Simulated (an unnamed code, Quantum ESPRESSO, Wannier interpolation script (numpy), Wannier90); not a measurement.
# Is honeycomb Sn sheet capped with Cl on both sides topological?

Do the filled bands of honeycomb Sn sheet capped with Cl on both sides carry a topological index?

Main program and level: unnamed code; PBE, plane waves, spinors with spin–orbit coupling.

## 1. The structure

The cell holds 4 atoms: 2 Sn and 2 Cl. Its edges and angles: a = 5.021 Å, b = 5.021 Å, c = 18.320 Å, α = 90.0°, β = 90.0°, γ = 120.0°. own sheet built from covalent radii, 13 A of vacuum; start for a relaxation. Vacuum lies along c.

 

## 2. Coarse relaxation

The built sheet is only a guess, so atoms and in-plane cell are relaxed first, cheaply: no spin–orbit coupling and a coarse mesh. The height of the cell is held.

Input file input.yaml:

```yaml
crystal:
  lattice:
    - [5.020776, 0.0, 0.0]
    - [-2.510388, 4.348119, 0.0]
    - [0.0, 0.0, 18.32]
  atoms:
    - { symbol: Sn, position: [0.33333333, 0.66666667, 0.51364629] }
    - { symbol: Sn, position: [0.66666667, 0.33333333, 0.48635371] }
    - { symbol: Cl, position: [0.33333333, 0.66666667, 0.64519651] }
    - { symbol: Cl, position: [0.66666667, 0.33333333, 0.35480349] }
kpoints:
  mp_grid: { grid: [4, 4, 1] }
scf:
  occupations: { method: fermi_dirac, width: 0.05 }
  max_iter: 100
hamiltonian:
  xc: pbe
relax:
  adjacent_minimum: "off"
  f_tol: 0.05
  max_steps: 40
  cell: { fix: [c, alpha, beta] }
```

Launch:

```sh
$ dft run input.yaml --threads 4 --pin off --max-ram 10240MiB --backend cpu --events-out ev --progress --plain --runs-dir out
```

Numbers of over 12 decimals in the logs are rounded to 6 here.

What it wrote:

```text
Engine: dft, aarch64-unknown-linux-gnu
Pseudopotentials: kind: paw
Pseudopotential: Sn, paw, valence charge 14, recommended cutoff 420 eV (normal), Sn.paw
Pseudopotential: Cl, paw, valence charge 7, recommended cutoff 420 eV (normal), Cl.paw
Functional definition: PBE
  parameter kappa = 0.804
  parameter beta = 0.066725
  exchange = pbe_x(kappa = kappa, mu = beta*pi^2/3)
[...]
cell:  # Å, volume = 396.9824 Å³
    - [5.002160, 0, 0]
    - [-2.501080, 4.331998, 0]
    - [0, 0, 18.32]
  atoms:
    - { symbol: Sn, position: [0.333333, 0.666667, 0.517251] }
    - { symbol: Sn, position: [0.666667, 0.333333, 0.482749] }
    - { symbol: Cl, position: [0.333333, 0.666667, 0.647264] }
    - { symbol: Cl, position: [0.666667, 0.333333, 0.352736] }
[key lines of the parts left out:]
SCF converged after 5 iterations
Free energy (F): -14209.725028 eV
Fermi energy:    -2.890333 eV
P = ⅓ Tr σ = -0.0441 GPa (-0.441 kbar)
```

Wall time 3.6 s (4 threads of Arm Neoverse V2, shared host); peak memory 0.59 GiB.

Relaxation path:

| step | energy less that of the first step (eV) | largest force component (eV/Å) | pressure (GPa) | volume (Å³) |
| --- | --- | --- | --- | --- |
| 1 | 0.0000 | 0.4597 | -0.13 | 399.94 |
| 2 | 0.0602 | 0.5240 | -0.31 | 398.95 |
| 3 | -0.0201 | 0.1268 | 0.05 | 398.31 |
| 4 | -0.0219 | 0.0253 | -0.04 | 396.98 |
| 5* | -0.0218 | 0.0254 | -0.04 | 396.98 |

Relaxation steps marked * repeat the geometry before them on a plane-wave basis chosen anew for their cell, so energy and pressure can jump there. Relaxation step 2 was tried and not accepted.

The run keeps the 12 symmetry operations that it works with, so distortions that break them were not tested.

| cell as run | before | after | change |
| --- | --- | --- | --- |
| a (Å) | 5.021 | 5.002 | -0.4 % |
| b (Å) | 5.021 | 5.002 | -0.4 % |

The atoms that moved most (Å, along periodic axes as changes of fractional coordinates times the final cell, across vacuum about the mean position):

| atom | dx | dy | dz | length |
| --- | --- | --- | --- | --- |
| Sn2 | 0.000 | 0.000 | -0.066 | 0.066 |
| Sn1 | 0.000 | 0.000 | 0.066 | 0.066 |
| Cl3 | 0.000 | 0.000 | 0.038 | 0.038 |
| Cl4 | 0.000 | 0.000 | -0.038 | 0.038 |

Final coordinates:

```xyz
4
Lattice="5.0022 0.0000 0.0000 -2.5011 4.3320 0.0000 0.0000 0.0000 18.3200" Properties=species:S:1:pos:R:3
Sn    0.0000    2.8880    9.4760
Sn    2.5011    1.4440    8.8440
Cl    0.0000    2.8880   11.8579
Cl    2.5011    1.4440    6.4621
```

## 3. Relaxation

A finer mesh and a tighter force limit carry the relaxation on; a new start also renews the basis for the changed cell.

Input file input.yaml:

```yaml
crystal:
  lattice:
    - [5.0021599125, 0.0, 0.0]
    - [-2.5010799563, 4.331997558, 0.0]
    - [0.0, 0.0, 18.32]
  atoms:
    - { symbol: Sn, position: [0.3333333333, 0.6666666667, 0.5172505304] }
    - { symbol: Sn, position: [0.6666666667, 0.3333333333, 0.4827494696] }
    - { symbol: Cl, position: [0.3333333333, 0.6666666667, 0.6472644041] }
    - { symbol: Cl, position: [0.6666666667, 0.3333333333, 0.3527355959] }
kpoints:
  mp_grid: { grid: [6, 6, 1] }
scf:
  occupations: { method: fermi_dirac, width: 0.05 }
  max_iter: 100
hamiltonian:
  xc: pbe
relax:
  adjacent_minimum: "off"
  f_tol: 0.01
  max_steps: 60
  cell: { fix: [c, alpha, beta] }
```

What it wrote:

```text
[...]
Crystal: 4 atoms, lattice volume = 396.982 Å³
Basis set: ecut = 420 eV, 7759 PW (Γ), exchange–correlation on 72×72×250 points (8 copies of the dense FFT grid, shifted against one another)
Bands: 26, of which v1, the nominal top of the filled ones, is band 21 counted from 1 (20 counted from 0)
Symmetry: 12 space group operations
[...]
k-points: 7 of 36
[...]
--- Relaxed structure (4 steps of the walk, 4 accepted, 1 SCFs on fresh bases) ---
[...]
cell:  # Å, volume = 389.1555 Å³
    - [4.952603, 2.8581467837318693e-11, 0]
    - [-2.476302, 4.289080, 0]
    - [0, 0, 18.32]
  atoms:
    - { symbol: Sn, position: [0.333333, 0.666667, 0.518003] }
    - { symbol: Sn, position: [0.666667, 0.333333, 0.481997] }
    - { symbol: Cl, position: [0.333333, 0.666667, 0.647763] }
    - { symbol: Cl, position: [0.666667, 0.333333, 0.352237] }
[key lines of the parts left out:]
SCF converged after 4 iterations
Free energy (F): -14209.775364 eV
Fermi energy:    -2.816352 eV
P = ⅓ Tr σ = -0.0026 GPa (-0.026 kbar)
```

Run time: 4.5 s. Hardware: 4 threads; peak memory 0.67 GiB; 16 s of CPU time.

The steps of the relaxation:

| step | energy less that of the first step (eV) | largest force component (eV/Å) | pressure (GPa) | volume (Å³) |
| --- | --- | --- | --- | --- |
| 1 | 0.0000 | 0.0444 | -0.11 | 396.98 |
| 2 | -0.0013 | 0.0654 | -0.10 | 392.29 |
| 3 | -0.0032 | 0.0712 | 0.09 | 386.40 |
| 4 | -0.0041 | 0.0011 | 0.00 | 389.16 |
| 5* | -0.0038 | 0.0011 | 0.00 | 389.16 |

Relaxation steps marked * repeat the geometry before them on a plane-wave basis chosen anew for their cell, so energy and pressure can jump there.

The run keeps the 12 symmetry operations that it works with, so distortions that break them were not tested.

| cell as run | before | after | change |
| --- | --- | --- | --- |
| a (Å) | 5.002 | 4.953 | -1.0 % |
| b (Å) | 5.002 | 4.953 | -1.0 % |

The atoms that moved most (Å, along periodic axes as changes of fractional coordinates times the final cell, across vacuum about the mean position):

| atom | dx | dy | dz | length |
| --- | --- | --- | --- | --- |
| Sn1 | 0.000 | 0.000 | 0.014 | 0.014 |
| Sn2 | 0.000 | 0.000 | -0.014 | 0.014 |
| Cl4 | 0.000 | 0.000 | -0.009 | 0.009 |
| Cl3 | 0.000 | 0.000 | 0.009 | 0.009 |

Final coordinates:

```cif
data_structure
_symmetry_space_group_name_H-M 'P 1'
_symmetry_Int_Tables_number 1
_cell_length_a 4.9526
_cell_length_b 4.9526
_cell_length_c 18.3200
_cell_angle_alpha 90.000
_cell_angle_beta 90.000
_cell_angle_gamma 120.000
_cell_volume 389.16
loop_
_atom_site_label
_atom_site_type_symbol
_atom_site_fract_x
_atom_site_fract_y
_atom_site_fract_z
_atom_site_occupancy
Sn1 Sn 0.33333 0.66667 0.51800 1
Sn2 Sn 0.66667 0.33333 0.48200 1
Cl3 Cl 0.33333 0.66667 0.64776 1
Cl4 Cl 0.66667 0.33333 0.35224 1
```

The relaxations use PAW potentials, the runs below norm-conserving ones.

## 4. Self-consistent run, the unnamed code

Spin–orbit coupling can change the order of the bands, so the run uses two-component states.

Input file input.yaml:

```yaml
crystal:
  lattice:
    - [4.9526033823, 0.0, 0.0]
    - [-2.4763016911, 4.2890803439, 0.0]
    - [0.0, 0.0, 18.32]
  atoms:
    - { symbol: Sn, position: [0.3333333333, 0.6666666667, 0.5180032775] }
    - { symbol: Sn, position: [0.6666666667, 0.3333333333, 0.4819967225] }
    - { symbol: Cl, position: [0.3333333333, 0.6666666667, 0.6477627444] }
    - { symbol: Cl, position: [0.6666666667, 0.3333333333, 0.3522372556] }
kpoints:
  mp_grid: { grid: [5, 5, 1] }
  band_path:
    path:
      - [0.0, 0.0, 0.0]
      - [0.5, 0.0, 0.0]
      - [0.3333333333, 0.3333333333, 0.0]
      - [0.0, 0.0, 0.0]
    npoints: 15
scf:
  occupations: { method: fermi_dirac, width: 0.05 }
  n_extra_bands: 12
  max_iter: 120
hamiltonian:
  xc: pbe
  pseudopotentials: { kind: nc_fr }
magnetization:
  noncollinear: true
  spin_orbit: true
basis:
  ecutwfc: 780.0
output:
  write_bands: true
  eigenvalues: true
checkpoint:
  write: ck
```

What it wrote:

```text
Warning: basis.ecutwfc = 780 eV is below the records' recommended 979.609905 eV, and the density's cutoff is lower with it unless basis.ecutrho_ratio is high enough to keep the records' density cutoff: compare with a run at a higher cutoff
[...]
k-point 0: bands = [... 38 lower, -3.4438, -3.4438, -2.9540, -2.9540, -2.5975, -2.5975, -0.7881, -0.7881, ... 8 higher]
  k-point 1: bands = [... 38 lower, -4.3955, -4.3955, -3.1116, -3.1116, -1.5842, -1.5842, -0.5242, -0.5242, ... 8 higher]
  k-point 2: bands = [... 38 lower, -4.7638, -4.7638, -3.4514, -3.4514, -1.5492, -1.5492, 0.0905, 0.0905, ... 8 higher]
  k-point 4: bands = [... 38 lower, -4.7955, -4.7955, -3.9169, -3.9169, -0.2234, -0.2234, 0.5292, 0.5292, ... 8 higher]
[key lines of the parts left out:]
SCF converged after 8 iterations
Magnetization: |M| = 0.0000 μB,  M = (+0.0000, +0.0000, +0.0000) μB
Free energy (F): -5182.939712 eV
Fermi energy:    -2.769748 eV
```

It took 84 s on 4 threads; peak memory 3.8 GiB.

This step gave:

| Quantity | Value |
| --- | --- |
| Fermi energy | -2.770 eV |
| gap, the smaller of mesh and path | 0.274 eV |

The run, held to time reversal, converged; its Fermi energy lies at -2.77 eV on this program's zero.

The cutoff lies under the one recommended for these potentials, to save time; total energies need not be converged at it.

## 5. Topological invariants

The run restarts from the converged density, follows the filled states over planes of the zone, and reads parities where the symmetry of the state allows it.

input.yaml, the sections that differ from step 4:

```yaml
kpoints:
  mp_grid: { grid: [5, 5, 1] }
checkpoint:
  read: ck
output:
  topological_invariants: true
# crystal, scf, hamiltonian, magnetization, basis: as in step 4
```

What it wrote:

```text
[...]
Crystal: 4 atoms, lattice volume = 389.156 Å³
Basis set: ecut = 780 eV, 19319 PW (Γ)
Bands: 54, of which v1, the nominal top of the filled ones, is band 42 counted from 1 (41 counted from 0)
Symmetry: 12 space group operations + 12 with time reversal
[...]
k-points: 5 of 25
[...]
--- Topological invariants of the lowest 42 bands, as many as the electrons (of this functional, at the state reached) ---
  two sampled axes: the sheet's index is ν = 1
  bands 42 and 43 are separated throughout the plane, as estimated from the states at the SCF's k-points
  smallest direct gap kept (no minimum is searched for): 0.3494 eV, known to 1.6e-3 eV, at k = (0.0250, 0.9750, 0.0000) in reciprocal vectors
  plane       ν
  k3 = 0      1
[key lines of the parts left out:]
Converged-ψ floor refinement (derivative, response, wavefunction or occupation consumer): ⟨swp⟩=7.8  Hψ=1316  notcnv=0
SCF converged after 3 iterations
Magnetization: |M| = 0.0000 μB,  M = (+0.0000, +0.0000, +0.0000) μB
Free energy (F): -5182.939712 eV
Fermi energy:    -2.769667 eV
```

It took 51 s on 4 threads; peak memory 2.7 GiB; 3.2 min of CPU time.

Planes of the zone:

| normal | place | result |
| --- | --- | --- |
| b3 | centre | ν = 1 |

Odd-parity filled bands at the time-reversal-invariant points:

| k | odd bands |
| --- | --- |
| (0.0, 0.0, 0.0) | 20 |
| (0.0, 0.5, 0.0) | 22 |
| (0.5, 0.0, 0.0) | 22 |
| (0.5, 0.5, 0.0) | 22 |

The Z₂ index is 1: the filled bands are those of a quantum spin Hall system, with protected edge states across the direct gap.

## 6. Results

```
direct gap between filled and empty bands : open
Z₂ index of the sheet                     : 1
```

The Z₂ index is 1: the filled bands are those of a quantum spin Hall system, with protected edge states across the direct gap. Semilocal functionals can invert narrow gaps falsely.

[Logs and program files are shortened in this print: banners, set-up blocks, solver, clock and traceback lines can be left out without a mark of their own.]

[Logs are printed without paths, hosts, clocks, repeated set-up lines and the standing remarks that a program may print on its own settings, such as how far it seeks lower states.]

[Hosts, paths, dates, database ids (printed as entryN), source tags and the programs' standing remarks are cut or masked in the printed files.]

[Where a cell is said to come from a database of computed structures, the database is the Materials Project.]

[Lattice constants of own cells that a recipe calls measured were typed without a cited source.]

[This study's Quantum ESPRESSO runs used version 7.5.]
